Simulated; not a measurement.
Computed results, one entry a study. Some values are withheld and marked by numbers in brackets.

### Rh wire along [100], 21 atoms a period: bands along the axis

The cell holds 21 atoms: 21 Rh. Cell: a = 14.460 Å, b = 14.460 Å, c = 3.707 Å, α = 90.0°, β = 90.0°, γ = 90.0°. Vacuum lies along a and b. The structure's axis is c.

| Property | Result |
| --- | --- |
| method | DFT PBE, plane waves, PAW; relaxation of a wire's period; PAW set soft_1 (and 1 further level or step) |
| program | unnamed code |
| settings of one run | cutoff 420 eV, 1×1×21 k-mesh, Fermi-Dirac occupations, smearing width 0.05 eV, PAW set soft 1 |
| cost | 2 runs, 23 min in all on 4 threads of AMD EPYC 7571, shared host (the runs of this entry) |
| notes | Values taken over the cell’s volume include its vacuum. |
| cell length, PBE | 3.707 Å |
| ballistic conductance by band crossings, a lower bound, PBE | [1] |

Q: Give the missing entries.

[1] ballistic conductance by band crossings, a lower bound, PBE (Rh wire along [100], 21 atoms a period): 9 G₀. Under PBE the cell's length is 3.71 Å, and the bands cross the Fermi level 9 times between Γ and Z, which gives a perfect wire at least 9 G₀ (opposite crossings within one step of the path cancel in such a count).

[Hosts, paths, dates, database ids (printed as entryN), source tags and the programs' standing remarks are cut or masked in the printed files.]
